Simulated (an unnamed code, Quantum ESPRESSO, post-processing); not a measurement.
# Calculated records

### 4 layers of Nb in Ag(111), on the host's sites: ballistic transmission

The cell holds 24 atoms: 20 Ag and 4 Nb. Cell: a = 2.934 Å, b = 2.934 Å, c = 57.734 Å, α = 90.0°, β = 90.0°, γ = 60.0°. It derives from Ag. Regions: left lead, 9 atoms (9 Ag); channel, 6 atoms (4 Nb and 2 Ag); right lead, 9 atoms (9 Ag). The structure is stacked along c, and the current runs across the ab planes.

```yaml
method: plane-wave DFT, PBE, GBRV ultrasoft pseudopotentials (and 3 further levels or steps)
program: Quantum ESPRESSO 7.5, the unnamed code and post-processing
settings_of_one_run: cutoff 40 Ry, smearing, Marzari-Vanderbilt smearing, smearing width 0.01 Ry, SCF threshold 1.00e-7 Ry, gbrv-pbe-1.5 potentials, 9×9×1 k-mesh, mpi ranks 4, pools 4, omp threads 1, 4 layers
notes: The mean rests on 10 distinct points, the heaviest weighing 0.19, and the mesh was not tested, so even the second digit is unsure. The geometry is as built, not relaxed, and the leads are short.
conductance_from_t_at_the_fermi_level_a_cell: 0.724 G₀
conductance_per_area: 752 S/μm²
lead_channels_per_spin: 0.89
the_same_conductance_by_dft: 0.718 G₀
```

The junction conducts 0.724 G₀ a cell at the Fermi level (PBE, GBRV ultrasoft). At the Fermi level the junction passes 81 % of what the leads offer.

Measured cost of this study's runs, whether or not they are used above (PBE, NbAg5, 24 atoms), on shared hosts:

| program | run | k-mesh | cutoff | hardware | wall time |
| --- | --- | --- | --- | --- | --- |
| unnamed code | SCF and transmission | 9×9×1 | 420 eV | 4 threads of Arm Neoverse V2 | 34 s |

Each time is that of one step. Some steps read the files of earlier runs, which need not all be listed here.

[Logs are printed without paths, hosts, clocks, repeated set-up lines and the standing remarks that a program may print on its own settings, such as how far it seeks lower states.]

[Hosts, paths, dates, database ids (printed as entryN), source tags and the programs' standing remarks are cut or masked in the printed files.]

[Maps of the electrostatic potential energy from the unnamed code leave out the sawtooth potential of an applied field or a dipole correction, so their vacuum need not be flat; planar profiles and work functions include it.]
